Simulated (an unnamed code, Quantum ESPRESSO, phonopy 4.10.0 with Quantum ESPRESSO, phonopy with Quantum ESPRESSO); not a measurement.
# BiP (Pm-3m): converging finite-displacement phonons

Aim: how the phonons of BiP (Pm-3m) from displaced cells move with one setting.

Method: DFT LDA, scalar-relativistic, plane waves, PseudoDojo norm-conserving pseudopotentials (first level), in Quantum ESPRESSO 7.5.

Most raw output is cut from this account.

The structure was built from a prototype and need not be the compound's stable phase.

## 1. Starting point

The structure is cubic, space group Pm-3m (No. 221). Conventional cell: a = 3.579 Å, b = 3.579 Å, c = 3.579 Å, α = 90.00°, β = 90.00°, γ = 90.00°. Bi has 8 P at 3.10 Å nearest. P has 8 Bi at 3.10 Å nearest. Farther neighbours are not listed.

## 2. A first look

A cheap run with smearing and empty bands tells whether the crystal has a gap, which sets the smearing width and the k meshes later on.

This step: DFT LDA, scalar-relativistic, plane waves, PAW; PAW set soft_1 (unnamed code).

Input file input.yaml:

```yaml
crystal:
  lattice:
    - [3.57865, 0.0, 0.0]
    - [0.0, 3.57865, 0.0]
    - [0.0, 0.0, 3.57865]
  atoms:
    - { symbol: Bi, position: [0.0, 0.0, 0.0] }
    - { symbol: P, position: [0.5, 0.5, 0.5] }
kpoints:
  mp_grid: { grid: [6, 6, 6] }
hamiltonian:
  xc: lda
  pseudopotentials: { kind: paw, paw: { folder: soft_1 }, xc_functional: pbe }
scf:
  occupations: { method: gaussian, width: 0.1 }
output:
  forces: true
  stress: true
  eigenvalues: true
```

Launch:

```console
$ dft run input.yaml --threads 2 --pin off --max-ram 5120MiB --backend cpu --events-out ev --progress --plain --runs-dir out
```

It took 0.58 s on 2 threads of Arm Neoverse V1, shared host; peak memory 0.26 GiB; 0.98 s of CPU time.

Worked out from the results:

* pressure: -3.848 GPa
* volume per atom: 22.92 Å³
* gap on the k-mesh: 0 eV

No gap opens on this mesh, so smearing is kept; the start stands at -3.8 GPa.

## 3. Relaxing the cell, Quantum ESPRESSO LDA

A level has its own equilibrium cell, which is sought here. Plane waves with PseudoDojo NC potentials: the basis doesn't move with the atoms and converges with the cutoff.

This step: DFT LDA, scalar-relativistic, plane waves, PseudoDojo norm-conserving pseudopotentials (Quantum ESPRESSO 7.5).

Input file relax.py:

```python
import os
import numpy as np
from ase.io import read, write
from ase.calculators.espresso import Espresso, EspressoProfile
from ase.constraints import FixSymmetry
from ase.optimize import BFGS
from ase.filters import FrechetCellFilter

def calculator(label):
    return Espresso(profile=EspressoProfile(command='mpirun -n 2 pw.x -nk 2', pseudo_dir=os.path.abspath('pseudo')), directory=label,
                    pseudopotentials={'Bi': 'Bi.upf', 'P': 'P.upf'}, kpts=(12, 12, 12),
                    input_data=dict(ecutwfc=73.0, ecutrho=292.0, occupations='smearing', smearing='fd', degauss=0.00735, conv_thr=1e-10,
                                    mixing_beta=0.7, electron_maxstep=200, tprnfor=True, tstress=True))

atoms = read('POSCAR')
atoms.set_constraint(FixSymmetry(atoms, symprec=1e-3))
atoms.calc = calculator('relax')
opt = BFGS(FrechetCellFilter(atoms), trajectory='relax.traj')
if not opt.run(fmax=0.002, steps=80):
    raise RuntimeError('relaxation not converged')
print('cell', atoms.cell.cellpar().round(4), 'volume per atom', round(atoms.get_volume() / len(atoms), 4))
```

Input file POSCAR:

```
Bi P 
 1.0000000000000000
     3.5786500000000001    0.0000000000000000    0.0000000000000000
     0.0000000000000000    3.5786500000000001    0.0000000000000000
     0.0000000000000000    0.0000000000000000    3.5786500000000001
 Bi  P  
   1   1
Direct
  0.0000000000000000  0.0000000000000000  0.0000000000000000
  0.5000000000000000  0.5000000000000000  0.5000000000000000
```

Launch:

```console
$ python relax.py
```

The steps of the relaxation:

```csv
step,energy less that of the first step (eV),volume (Å³)
1,0.0000,45.83
2,-0.0146,45.23
3,-0.0362,43.13
4,-0.0363,43.28
```

```csv
"conventional cell, symmetrised",before,after,change
a (Å),3.579,3.511,-1.9 %
b (Å),3.579,3.511,-1.9 %
c (Å),3.579,3.511,-1.9 %
volume (Å³/atom),22.92,21.64,-5.6 %
```

The relaxed structure:

```xyz
2
Lattice="3.5110 0.0000 0.0000 0.0000 3.5110 0.0000 0.0000 0.0000 3.5110" Properties=species:S:1:pos:R:3 pbc="T T T"
Bi    0.0000    0.0000    0.0000
P     1.7555    1.7555    1.7555
```

Worked out from the results:

```
volume per atom : 21.64 Å³
```

The cutoff is raised for this step, since the stress converges more slowly than the forces and a low one would shrink the cell.

## 4. Forces on displaced atoms, shift 0.02 Å

At the zone centre all cells move alike, so single atoms of the unit cell are moved, by 0.02 Å along the few directions that symmetry leaves unlike.

Input file forces.py:

```python
import os
import numpy as np
from ase.io import read, write
from ase.calculators.espresso import Espresso, EspressoProfile
from glob import glob

def calculator(label):
    return Espresso(profile=EspressoProfile(command='mpirun -n 2 pw.x -nk 2', pseudo_dir=os.path.abspath('pseudo')), directory=label,
                    pseudopotentials={'Bi': 'Bi.upf', 'P': 'P.upf'}, kpts=(12, 12, 12),
                    input_data=dict(ecutwfc=62.0, ecutrho=248.0, occupations='smearing', smearing='fd', degauss=0.00735, conv_thr=1e-10,
                                    mixing_beta=0.7, electron_maxstep=200, tprnfor=True, tstress=False))

forces = []
for name in sorted(glob('POSCAR-*')):
    atoms = read(name, format='vasp')
    atoms.calc = calculator(name.replace('POSCAR', 'disp'))
    forces.append(atoms.get_forces())
    print(name, 'energy', round(atoms.get_potential_energy(), 6), 'eV  largest force', round(float(abs(forces[-1]).max()), 5), 'eV/A', flush=True)
np.save('forces.npy', np.array(forces))
```

Input file POSCAR:

```
Bi P 
 1.0000000000000000
     3.5110287999999996    0.0000000000000000    0.0000000000000000
     0.0000000000000000    3.5110287999999996    0.0000000000000000
     0.0000000000000000    0.0000000000000000    3.5110287999999996
 Bi  P  
   1   1
Direct
  0.0000000000000000  0.0000000000000000  0.0000000000000000
  0.5000000000000000  0.5000000000000000  0.5000000000000000
```

Input file displace.py:

```python
import phonopy
from phonopy.interface.calculator import read_crystal_structure, write_supercells_with_displacements

cell, info = read_crystal_structure('POSCAR', interface_mode='vasp')
ph = phonopy.Phonopy(cell, supercell_matrix=[1, 1, 1], primitive_matrix='P')
ph.generate_displacements(distance=0.02)
write_supercells_with_displacements('vasp', ph.supercell, ph.supercells_with_displacements)
ph.save('phonopy_disp.yaml')
print(len(ph.supercells_with_displacements), 'displaced supercells of', len(ph.supercell), 'atoms')
```

Launch:

```console
$ python displace.py
$ python forces.py
```

The largest force component is 0.0044 eV/Å; forces this small want a tight SCF.

## 5. Force constants by phonopy, shift 0.02 Å

Forces over shifts give the constants, symmetry fills in the rest, and the drift of the forces is removed so that the acoustic modes vanish at Γ.

Input file phonons.py:

```python
import numpy as np
import phonopy

ph = phonopy.load('phonopy_disp.yaml', produce_fc=False, is_nac=False)
f = np.load('forces.npy')
ph.forces = f - f.mean(axis=1, keepdims=True)
ph.produce_force_constants()
ph.symmetrize_force_constants()
ph.run_qpoints([[0, 0, 0]])
print('THz', np.round(ph.qpoints.frequencies[0], 3))
ph.set_irreps([0, 0, 0], degeneracy_tolerance=0.05)
ph.show_irreps()
```

Launch:

```console
$ python phonons.py
```

Worked out from the results:

```yaml
highest_optical_zone_centre_mode_no_lo_to_term: -47.17 cm⁻¹
lowest_optical_zone_centre_mode: -47.17 cm⁻¹
```

No LO-TO term; unit eigenvectors of the mass-weighted matrix. The modes at Γ (shares of kinetic energy by element, %) (negative means imaginary):

```csv
mode,frequency (cm⁻¹),symmetry,Bi %,P %
1,-47.2,T1u,13,87
2,-47.2,T1u,13,87
3,-47.2,T1u,13,87
4,0.0,T1u,87,13
5,0.0,T1u,87,13
6,0.0,T1u,87,13
```

Displacements in mode 2 (-47.2 cm⁻¹), the largest set to 1:
```
Bi1  0.00 -0.15  0.00
P2   0.00  1.00  0.00
```

The lowest optical mode at Γ is imaginary, 47i cm⁻¹.

## 6. Forces on displaced atoms, shift 0.001 Å

A small shift can drown in the noise of the forces and a large one picks up anharmonic terms, so the shift is scanned.

forces.py is that of step 4.

POSCAR is that of step 4.

displace.py: that of step 4 with these lines changed.

```diff
@@ -5,3 +5,3 @@
 ph = phonopy.Phonopy(cell, supercell_matrix=[1, 1, 1], primitive_matrix='P')
-ph.generate_displacements(distance=0.02)
+ph.generate_displacements(distance=0.001)
 write_supercells_with_displacements('vasp', ph.supercell, ph.supercells_with_displacements)
```

Launch:

```console
$ python displace.py
$ python forces.py
```

The largest force component is 2.5e-4 eV/Å; forces this small want a tight SCF.

## 7. Force constants by phonopy, shift 0.001 Å

phonons.py is that of step 5.

Launch:

```console
$ python phonons.py
```

The highest optical mode goes from 47.2i cm⁻¹ in the first run to 50.1i cm⁻¹ in the same cell.

## 8. The two compared: Quantum ESPRESSO LDA PseudoDojo 62 (own cell), shift 0.02 A and Quantum ESPRESSO LDA PseudoDojo 62, shift 0.001 A

Modes are matched by rank at each shared wavevector, so modes of unlike symmetry can be paired where their order differs.

Worked out from the results:

| Quantity | Value |
| --- | --- |
| root-mean-square difference | 2.91 cm⁻¹ |
| largest difference | 2.91 cm⁻¹ |

Mode numbers are those of the first run; the acoustic modes at Γ are left out. Frequencies side by side, by row:

```csv
q (reciprocal lattice),mode,"Quantum ESPRESSO LDA PseudoDojo 62 (own cell), shift 0.02 A (cm⁻¹)","Quantum ESPRESSO LDA PseudoDojo 62, shift 0.001 A (cm⁻¹)"
0 0 0,1,-47.17,-50.08
0 0 0,2,-47.17,-50.08
0 0 0,3,-47.17,-50.08
```

The largest difference on the solved modes is 2.9 cm⁻¹, 6.2 % of the first level's largest frequency in size.

## 9. Displaced cells, shift 0.005 Å

forces.py is that of step 6.

POSCAR is that of step 6.

displace.py: that of step 6 with these lines changed.

```diff
@@ -5,3 +5,3 @@
 ph = phonopy.Phonopy(cell, supercell_matrix=[1, 1, 1], primitive_matrix='P')
-ph.generate_displacements(distance=0.001)
+ph.generate_displacements(distance=0.005)
 write_supercells_with_displacements('vasp', ph.supercell, ph.supercells_with_displacements)
```

Launch:

```console
$ python displace.py
$ python forces.py
```

The largest force component is 0.0012 eV/Å; forces this small want a tight SCF.

## 10. Force constants by phonopy, shift 0.005 Å

phonons.py is that of step 7.

Launch:

```console
$ python phonons.py
```

The highest optical mode goes from 47.2i cm⁻¹ in the first run to 48.7i cm⁻¹ in the same cell.

## 11. The two compared: Quantum ESPRESSO LDA PseudoDojo 62 (own cell), shift 0.02 A and Quantum ESPRESSO LDA PseudoDojo 62, shift 0.005 A

Modes are paired by rank here, not by symmetry.

Numbers from this step:

```
root-mean-square difference : 1.52 cm⁻¹
largest difference          : 1.52 cm⁻¹
```

Mode numbers are those of the first run; the acoustic modes at Γ are left out. Frequencies side by side, by row:

```csv
q (reciprocal lattice),mode,"Quantum ESPRESSO LDA PseudoDojo 62 (own cell), shift 0.02 A (cm⁻¹)","Quantum ESPRESSO LDA PseudoDojo 62, shift 0.005 A (cm⁻¹)"
0 0 0,1,-47.17,-48.69
0 0 0,2,-47.17,-48.69
0 0 0,3,-47.17,-48.69
```

The largest difference on the solved modes is 1.52 cm⁻¹, 3.2 % of the first level's largest frequency in size.

## 12. Forces on displaced atoms, shift 0.05 Å

forces.py is that of step 9.

POSCAR is that of step 9.

displace.py: that of step 9 with these lines changed.

```diff
@@ -5,3 +5,3 @@
 ph = phonopy.Phonopy(cell, supercell_matrix=[1, 1, 1], primitive_matrix='P')
-ph.generate_displacements(distance=0.005)
+ph.generate_displacements(distance=0.05)
 write_supercells_with_displacements('vasp', ph.supercell, ph.supercells_with_displacements)
```

Launch:

```console
$ python displace.py
$ python forces.py
```

The largest force component is 0.0096 eV/Å.

## 13. Force constants by phonopy, shift 0.05 Å

phonons.py is that of step 10.

Launch:

```console
$ python phonons.py
```

The highest optical mode goes from 47i cm⁻¹ in the first run to 44i cm⁻¹ in the same cell.

## 14. The two compared: Quantum ESPRESSO LDA PseudoDojo 62 (own cell), shift 0.02 A and Quantum ESPRESSO LDA PseudoDojo 62, shift 0.05 A

Worked out from the results:

```yaml
root_mean_square_difference: 3.19 cm⁻¹
largest_difference: 3.19 cm⁻¹
```

Optical modes, paired by symmetry label. Frequencies side by side, by row:

```csv
q (reciprocal lattice),mode,"Quantum ESPRESSO LDA PseudoDojo 62 (own cell), shift 0.02 A (cm⁻¹)","Quantum ESPRESSO LDA PseudoDojo 62, shift 0.05 A (cm⁻¹)"
0 0 0,1,-47.17,-43.98
0 0 0,2,-47.17,-43.98
0 0 0,3,-47.17,-43.98
```

The largest difference on the solved modes is 3.2 cm⁻¹, 6.8 % of the first level's largest frequency in size, on a mode that goes from 47i to 44i cm⁻¹.

## 15. Displaced cells, shift 0.1 Å

forces.py is that of step 12.

POSCAR is that of step 12.

displace.py: that of step 12 with these lines changed.

```diff
@@ -5,3 +5,3 @@
 ph = phonopy.Phonopy(cell, supercell_matrix=[1, 1, 1], primitive_matrix='P')
-ph.generate_displacements(distance=0.05)
+ph.generate_displacements(distance=0.1)
 write_supercells_with_displacements('vasp', ph.supercell, ph.supercells_with_displacements)
```

Launch:

```console
$ python displace.py
$ python forces.py
```

The largest force component is 0.013 eV/Å.

## 16. Force constants by phonopy, shift 0.1 Å

phonons.py is that of step 13.

Launch:

```console
$ python phonons.py
```

The highest optical mode goes from 47i cm⁻¹ in the first run to 36i cm⁻¹ in the same cell.

## 17. The two compared: Quantum ESPRESSO LDA PseudoDojo 62 (own cell), shift 0.02 A and Quantum ESPRESSO LDA PseudoDojo 62, shift 0.1 A

Worked out from the results:

* root-mean-square difference: 11.35 cm⁻¹
* largest difference: 11.35 cm⁻¹

Optical modes, paired by symmetry label. Frequencies side by side, by row:

```csv
q (reciprocal lattice),mode,"Quantum ESPRESSO LDA PseudoDojo 62 (own cell), shift 0.02 A (cm⁻¹)","Quantum ESPRESSO LDA PseudoDojo 62, shift 0.1 A (cm⁻¹)"
0 0 0,1,-47.17,-35.82
0 0 0,2,-47.17,-35.82
0 0 0,3,-47.17,-35.82
```

The largest difference on the solved modes is 11.3 cm⁻¹, 24 % of the first level's largest frequency in size, on a mode that goes from 47i to 36i cm⁻¹.

## 18. Forces on displaced atoms, shift 0.2 Å

forces.py is that of step 15.

POSCAR is that of step 15.

displace.py: that of step 15 with these lines changed.

```diff
@@ -5,3 +5,3 @@
 ph = phonopy.Phonopy(cell, supercell_matrix=[1, 1, 1], primitive_matrix='P')
-ph.generate_displacements(distance=0.1)
+ph.generate_displacements(distance=0.2)
 write_supercells_with_displacements('vasp', ph.supercell, ph.supercells_with_displacements)
```

Launch:

```console
$ python displace.py
$ python forces.py
```

The largest force component is 0.012 eV/Å.

## 19. Force constants by phonopy, shift 0.2 Å

phonons.py is that of step 16.

Launch:

```console
$ python phonons.py
```

The highest optical mode goes from 47i cm⁻¹ in the first run to 24 cm⁻¹ in the same cell. The imaginary modes of the first level are gone.

## 20. The two compared: Quantum ESPRESSO LDA PseudoDojo 62 (own cell), shift 0.02 A and Quantum ESPRESSO LDA PseudoDojo 62, shift 0.2 A

Numbers from this step:

| Item | Value |
| --- | --- |
| root-mean-square difference | 71.28 cm⁻¹ |
| largest difference | 71.28 cm⁻¹ |

Optical modes, paired by symmetry label. Frequencies side by side, by row:

```csv
q (reciprocal lattice),mode,"Quantum ESPRESSO LDA PseudoDojo 62 (own cell), shift 0.02 A (cm⁻¹)","Quantum ESPRESSO LDA PseudoDojo 62, shift 0.2 A (cm⁻¹)"
0 0 0,1,-47.17,24.11
0 0 0,2,-47.17,24.11
0 0 0,3,-47.17,24.11
```

The largest difference on the solved modes is 71.3 cm⁻¹, 151 % of the first level's largest frequency in size, on a mode that goes from 47i to 24 cm⁻¹.

## 21. The ladder

Results are set side by side.

Optical modes at the zone centre, no LO-TO term. Levels:

```csv
level,volume (Å³/atom),highest (cm⁻¹),median (cm⁻¹),lowest optical (cm⁻¹),imaginary modes
"Quantum ESPRESSO LDA PseudoDojo 62 (own cell), shift 0.02 A",21.64,-47.2,-47.2,-47.2,3
"Quantum ESPRESSO LDA PseudoDojo 62, shift 0.001 A",21.64,-50.1,-50.1,-50.1,3
"Quantum ESPRESSO LDA PseudoDojo 62, shift 0.005 A",21.64,-48.7,-48.7,-48.7,3
"Quantum ESPRESSO LDA PseudoDojo 62, shift 0.05 A",21.64,-44,-44,-44,3
"Quantum ESPRESSO LDA PseudoDojo 62, shift 0.1 A",21.64,-35.8,-35.8,-35.8,3
"Quantum ESPRESSO LDA PseudoDojo 62, shift 0.2 A",21.64,24.1,24.1,24.1,0
```

The highest mode spans -50.1 to 24.1 cm⁻¹ over the rows.

## 22. Outcome

| Quantity | Value |
| --- | --- |
| space group after relaxation | Pm-3m |
| highest and lowest optical mode, Quantum ESPRESSO LDA PseudoDojo 62 (own cell), shift 0.02 A | -47 and -47 cm⁻¹ |
| highest and lowest optical mode, Quantum ESPRESSO LDA PseudoDojo 62, shift 0.001 A | -50 and -50 cm⁻¹ |
| highest and lowest optical mode, Quantum ESPRESSO LDA PseudoDojo 62, shift 0.005 A | -49 and -49 cm⁻¹ |
| highest and lowest optical mode, Quantum ESPRESSO LDA PseudoDojo 62, shift 0.05 A | -44 and -44 cm⁻¹ |
| highest and lowest optical mode, Quantum ESPRESSO LDA PseudoDojo 62, shift 0.1 A | -36 and -36 cm⁻¹ |
| highest and lowest optical mode, Quantum ESPRESSO LDA PseudoDojo 62, shift 0.2 A | 24 and 24 cm⁻¹ |
| highest optical zone-centre mode (no LO-TO term) (first level) | -47.2 cm⁻¹ |

What this shows: No other member stays within 1 cm⁻¹ of the first run. With Quantum ESPRESSO LDA the optical modes of BiP at the zone centre lie at 47i cm⁻¹, so the structure is a saddle point at this level. The rows at large shifts hold anharmonic terms. Only Quantum ESPRESSO LDA PseudoDojo 62 (own cell), shift 0.02 A, Quantum ESPRESSO LDA PseudoDojo 62, shift 0.001 A, Quantum ESPRESSO LDA PseudoDojo 62, shift 0.005 A, Quantum ESPRESSO LDA PseudoDojo 62, shift 0.05 A and Quantum ESPRESSO LDA PseudoDojo 62, shift 0.1 A have imaginary modes at the zone centre. Against the first run, shift 0.005 Å comes nearest (1.5 cm⁻¹ at most) and shift 0.2 Å is farthest (71.3 cm⁻¹). The first run is the reference of this series, not a converged limit; all members share its relaxed cell. Only the limit of small shifts gives harmonic frequencies; anharmonic terms grow as the square of the shift, soonest in soft modes. Linewidths and thermal expansion are left out. Spin-orbit coupling is left out, which can matter for the heavy elements here. The functional closes or nearly closes the gap here, so the crystal was run with smearing as for a metal, whatever it is in nature. The unnamed code's run uses PAW files made for PBE under another functional. The structure is a hypothetical one, built on a prototype.

[Host names and launcher messages were left out of these logs when they were recorded.]

[Logs are printed without paths, hosts, clocks, repeated set-up lines and the standing remarks that a program may print on its own settings, such as how far it seeks lower states.]

[Hosts, paths, dates, database ids (printed as entryN), source tags and the programs' standing remarks are cut or masked in the printed files.]
